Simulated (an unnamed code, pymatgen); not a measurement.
# Powder indexing, worked

A single-phase powder gives the lines below with neutrons of λ = 1.909 Å. Its formula is CuPb2SO2.

Simulated with pymatgen: kinematic powder neutron diffraction, constant wavelength, bound coherent scattering lengths of natural elements, Lorentz factor 1/(sin² θ cos θ), nuclear scattering alone; isotropic B of 0.94 Å² (Pb), 1.28 Å² (Cu), 1.52 Å² (S) and 1.71 Å² (O). Listed are lines of intensity 0.1 or more between 10° and 105°, the first 28.

| 2θ (°) | d (Å) | I |
| --- | --- | --- |
| 16.037 | 6.8425 | 51.1 |
| 28.095 | 3.9323 | 9.4 |
| 32.400 | 3.4213 | 0.5 |
| 32.515 | 3.4094 | 6.2 |
| 40.153 | 2.7806 | 21.9 |
| 43.407 | 2.5811 | 100.0 |
| 43.497 | 2.5760 | 5.9 |
| 49.478 | 2.2809 | 7.5 |
| 52.507 | 2.1578 | 31.6 |
| 57.866 | 1.9730 | 0.6 |
| 58.085 | 1.9662 | 55.5 |
| 60.677 | 1.8897 | 14.6 |
| 65.539 | 1.7635 | 0.9 |
| 65.744 | 1.7586 | 4.1 |
| 67.832 | 1.7106 | 20.8 |
| 68.100 | 1.7047 | 0.3 |
| 68.167 | 1.7032 | 3.1 |
| 74.961 | 1.5686 | 3.2 |
| 75.218 | 1.5641 | 74.9 |
| 79.724 | 1.4892 | 12.5 |
| 81.857 | 1.4570 | 13.0 |
| 86.528 | 1.3927 | 0.6 |
| 86.714 | 1.3903 | 28.4 |
| 88.449 | 1.3685 | 1.3 |
| 88.946 | 1.3625 | 7.5 |
| 93.470 | 1.3108 | 1.3 |
| 95.208 | 1.2925 | 2.1 |
| 95.395 | 1.2906 | 49.7 |

**Task.** Index the lines, give the cell and say what the absences tell of the space group.

The lines index on tetragonal axes, where 1/d² = (h² + k²)/a² + l²/c². Least squares over the listed lines gives 1/a² = 0.064669 and 1/c² = 0.021358 Å⁻².

| 2θ (°) | 1/d² obs | hkl | 1/d² calc |
| --- | --- | --- | --- |
| 16.037 | 0.02136 | 001 | 0.02136 |
| 28.095 | 0.06467 | 100 | 0.06467 |
| 32.400 | 0.08543 | 002 | 0.08543 |
| 32.515 | 0.08602 | 101 | 0.08603 |
| 40.153 | 0.12934 | 110 | 0.12934 |
| 43.407 | 0.15010 | 102 | 0.15010 |
| 43.497 | 0.15070 | 111 | 0.15070 |
| 49.478 | 0.19222 | 003 | 0.19222 |
| 52.507 | 0.21477 | 112 | 0.21477 |
| 57.866 | 0.25690 | 103 | 0.25689 |
| 58.085 | 0.25867 | 200 | 0.25868 |
| 60.677 | 0.28004 | 201 | 0.28003 |
| 65.539 | 0.32156 | 113 | 0.32156 |
| 65.744 | 0.32335 | 210 | 0.32335 |
| 67.832 | 0.34173 | 004 | 0.34173 |
| 68.100 | 0.34411 | 202 | 0.34411 |
| 68.167 | 0.34470 | 211 | 0.34470 |
| 74.961 | 0.40640 | 104 | 0.40640 |
| 75.218 | 0.40878 | 212 | 0.40878 |
| 79.724 | 0.45090 | 203 | 0.45090 |
| 81.857 | 0.47107 | 114 | 0.47107 |
| 86.528 | 0.51557 | 213 | 0.51557 |
| 86.714 | 0.51735 | 220 | 0.51735 |
| 88.449 | 0.53395 | 005 | 0.53395 |
| 88.946 | 0.53871 | 221 | 0.53871 |
| 93.470 | 0.58202 | 300 | 0.58202 |
| 95.208 | 0.59862 | 105 | 0.59862 |
| 95.395 | 0.60040 | 204 | 0.60041 |

Cell: a = 3.9323 Å, c = 6.8426 Å; volume 105.8 Å³.

In the true structure no condition holds for general hkl: the lattice is primitive. The space group sets no further condition on zones or rows. Absences alone leave P4, P-4, P4/m, P422, P4mm, P-42m, P-4m2 and P4/mmm; intensities must choose among them.

In the model, 1 formula unit of CuPb2SO2 fills the cell, 17.6 Å³ a site, density 8.51 g/cm³.

Structure used (CuPb₂SO₂, P4/mmm (no. 123)):

```csv
site,atom,x,y,z
2h,Pb,1/2,1/2,0.2443
1b,Cu,0,0,1/2
1a,S,0,0,0
2e,O,1/2,0,1/2
```

A made-up structure: cell and coordinates come from a PBE relaxation of a made-up starting structure.

What the underlying runs cost (CuPb2SO2), all on 4 threads of Arm Neoverse V2, shared host:

| program | run | level | atoms | k-mesh | cutoff | wall time |
| --- | --- | --- | --- | --- | --- | --- |
| pymatgen | neutron powder pattern | – | – | – | – | 1.4 s |
| unnamed code | cell relaxation | PBE, spin-polarised | 6 | 7×7×4 | 420 eV | 71 s |

[Logs are printed without paths, hosts, clocks, repeated set-up lines and the standing remarks that a program may print on its own settings, such as how far it seeks lower states.]

[A formula made up here can match a known compound.]
